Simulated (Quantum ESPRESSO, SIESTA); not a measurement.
## zincblende InAs: pressure against volume, fitted and tested on a withheld row

System: zincblende InAs, 1 In and 1 As in the cell, space group F-43m.

Method: Kohn-Sham DFT, PBEsol, GBRV 1.5 ultrasoft pseudopotentials, plane waves (Quantum ESPRESSO 7.5). Settings shared by all rows: setting pp gbrv-pbesol-1.5, setting xc PBEsol, setting ecut 45, setting ecutrho 270, setting stress on, setting alpha 0.7, setting mix plain, setting width 0.01, setting sym 1, setting ε 1.00e-8, setting k (6, 6, 6), 6×6×6 k-mesh.

Each row is one run; the cell is scaled evenly and the fractional positions agree within 0.0002.

The table, with one value held back (times on 2 MPI ranks of Arm Neoverse N1, shared host):

```csv
volume (Å³/atom),pressure (GPa),time
27.275,1.695,11 s
27.868,0.362,11 s
28.461,-0.823,11 s
29.054,?,11 s
29.647,-2.809,12 s
30.24,-3.630,12 s
30.833,-4.362,12 s
31.426,-5.002,13 s
32.019,-5.559,13 s
```

Q: Choose a law, fit it, and give the withheld pressure (volume = 29.054 Å³/atom).

**Law.** The bulk modulus is B = −dP/d ln V, and it changes with volume, so the pressure is fitted as a parabola in u = ln(V/29.647). In symbols, P = c0 + c1 u + c2 u², with pressure in GPa.

**Fit.** Least squares on 8 rows gives c0 = -2.80717, c1 = -44.346 and c2 = 113.575.

```csv
volume (Å³/atom),u,computed,fit,computed − fit
27.275,-0.08339,1.695,1.6807,0.0143
27.868,-0.061882,0.362,0.3720,-0.0100
28.461,-0.040826,-0.823,-0.8074,-0.0156
29.647,0,-2.809,-2.8072,-0.0018
30.24,0.019805,-3.630,-3.6409,0.0109
30.833,0.039225,-4.362,-4.3719,0.0099
31.426,0.058275,-5.002,-5.0057,0.0037
32.019,0.076969,-5.559,-5.5476,-0.0114
```

At V = 29.647, where u = 0, the slope gives B = −dP/d ln V = 44.3 GPa. The fit crosses zero pressure at u = -0.0554, V = 28.05 Å³/atom.

**Prediction.** At volume = 29.054 Å³/atom, u = -0.020205, so the law predicts -1.8648 GPa. The computed value is -1.881 GPa, 0.0162 below the prediction (0.9 % of it). The row lies between fitted rows, so this is an interpolation. The miss is 1.5 times the rms residual of the fit, 0.0107.

[Logs are printed without paths, hosts, clocks, repeated set-up lines and the standing remarks that a program may print on its own settings, such as how far it seeks lower states.]

[Hosts, paths, dates, database ids (printed as entryN), source tags and the programs' standing remarks are cut or masked in the printed files.]
